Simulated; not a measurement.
**NaF (001) on NbC(001): work function and capacitance**

Wanted: Δφ, ε and EOT of NaF (001) on NbC(001).

Method: plane-wave DFT, LDA, built-in PAW.

## 1. Set-up

The cell holds 8 atoms: 4 Nb and 4 C. Its edges and angles: a = 3.274 Å, b = 3.274 Å, c = 24.519 Å, α = 90.0°, β = 90.0°, γ = 90.0°. Vacuum lies along c.

Structure file:

```cif
data_structure
_symmetry_space_group_name_H-M 'P 1'
_symmetry_Int_Tables_number 1
_cell_length_a 3.2739
_cell_length_b 3.2739
_cell_length_c 24.5190
_cell_angle_alpha 90.000
_cell_angle_beta 90.000
_cell_angle_gamma 90.000
_cell_volume 262.81
loop_
_atom_site_label
_atom_site_type_symbol
_atom_site_fract_x
_atom_site_fract_y
_atom_site_fract_z
_atom_site_occupancy
Nb1 Nb 0.50000 0.50000 0.36706 1
C2 C 0.00000 0.00000 0.36706 1
Nb3 Nb 0.00000 0.00000 0.45569 1
C4 C 0.50000 0.50000 0.45569 1
Nb5 Nb 0.50000 0.50000 0.54431 1
C6 C 0.00000 0.00000 0.54431 1
Nb7 Nb 0.00000 0.00000 0.63294 1
C8 C 0.50000 0.50000 0.63294 1
```

## 2. The bare metal

The metal alone, strained to the film's lattice, gives the work function from which the change is counted. The dipole correction removes the false field that a one-sided slab makes across the periodic vacuum, so each face gets a flat vacuum level of its own.

input.yaml

```yaml
crystal:
  lattice:
    - [3.2739044, 0.0, 0.0]
    - [0.0, 3.2739044, 0.0]
    - [0.0, 0.0, 24.5189853842]
  atoms:
    - { symbol: Nb, position: [0.5, 0.5, 0.367062497] }
    - { symbol: C, position: [0.0, 0.0, 0.367062497] }
    - { symbol: Nb, position: [0.0, 0.0, 0.455687499] }
    - { symbol: C, position: [0.5, 0.5, 0.455687499] }
    - { symbol: Nb, position: [0.5, 0.5, 0.544312501] }
    - { symbol: C, position: [0.0, 0.0, 0.544312501] }
    - { symbol: Nb, position: [0.0, 0.0, 0.632937503] }
    - { symbol: C, position: [0.5, 0.5, 0.632937503] }
kpoints:
  mp_grid: { grid: [10, 10, 1] }
hamiltonian:
  xc: lda
scf:
  occupations: { method: fermi_dirac, width: 0.1 }
  convergence: { dr2_threshold: 1.0e-09 }
efield:
  axis: 3
  dipole_correction: true
  ramp_position: 0.97
  ramp_width: 0.06
relax:
  f_tol: 0.01
  max_steps: 90
  constraints: [{ sites: [0, 1, 2, 3] }]
output:
  write_potential: true
  write_density: true
  volumetric_format: npy
```

On the command line:

```bash
dft run input.yaml --threads 4 --pin off --max-ram 12288MiB --backend cpu --events-out ev --progress --plain --runs-dir out
```

Planned after this: film on the metal, relaxed, 10 atoms, units 1; single point, 10 atoms, units 1, field 0.1 V/Å; single point, 10 atoms, units 1, field -0.1 V/Å; film on the metal, relaxed, 12 atoms, units 2; atoms held, 12 atoms, units 2, field 0.1 V/Å; atoms held, 12 atoms, units 2, field -0.1 V/Å; film on the metal, relaxed, 14 atoms, units 3; atoms held, 14 atoms, units 3, field 0.1 V/Å; single point, 14 atoms, units 3, field -0.1 V/Å; film on the metal, relaxed, 18 atoms, units 5; atoms held, 18 atoms, units 5, field 0.1 V/Å; single point, 18 atoms, units 5, field -0.1 V/Å; work function against thickness; varying the input; A changed input.

**Question.** What will these runs give for the work function with 1 unit, work function with 2 units, work function with 3 units and work function with 5 units?

The thickest film changes the work function by +0.02 eV, to 4.10 eV; no ε of the film was obtained. The change is set by the first layers and then levels off. The widest gap between atomic planes reaches 4.2 Å, so the film is hardly bound, and thickness and slope follow that gap as much as the film.

| Quantity | Value |
| --- | --- |
| work function of the strained metal | 4.08 eV |
| work function with 1 unit | 4.10 eV |
| work function with 2 units | 4.10 eV |
| work function with 3 units | 4.10 eV |
| work function with 5 units | 4.10 eV |

In some field runs the program warns of electrons in the vacuum, so the response of those films is left out. Film thickness counts from the metal's top layer to the film's top atom, and the fit includes the thinnest film, which has no interior. The metal is strained by 3.6 % against its tabulated lattice to fit the film, and one registry was run.

Wall times in the study that this comes from, which may hold more runs than are used here (LDA, k-mesh 10×10×1, cutoff 420 eV), all on 4 threads of Arm Neoverse V1, shared host:

| run | formula | atoms | runs | wall time |
| --- | --- | --- | --- | --- |
| relaxation of atoms | NbC | 8 | 1 | 35 s |
| relaxation of atoms | NaNb4C4F | 10 | 1 | 75 s |
| SCF | NaNb4C4F | 10 | 2 | 23 s each |
| relaxation of atoms and DOS | NaNb2C2F | 12 | 1 | 2.4 min |
| SCF | NaNb2C2F | 12 | 2 | 33 to 37 s each |
| relaxation of atoms | Na3Nb4C4F3 | 14 | 1 | 2.4 min |
| SCF | Na3Nb4C4F3 | 14 | 2 | 44 to 53 s each |
| relaxation of atoms | Na5Nb4C4F5 | 18 | 1 | 4.4 min |
| SCF | Na5Nb4C4F5 | 18 | 2 | 66 to 69 s each |
| SCF (altered settings) | NaNb4C4F | 10 | 1 | 29 s |

[Logs are printed without paths, hosts, clocks, repeated set-up lines and the standing remarks that a program may print on its own settings, such as how far it seeks lower states.]

[Hosts, paths, dates, database ids (printed as entryN), source tags and the programs' standing remarks are cut or masked in the printed files.]

[Maps of the electrostatic potential energy from the program leave out the sawtooth potential of an applied field or a dipole correction, so their vacuum need not be flat; planar profiles and work functions include it.]
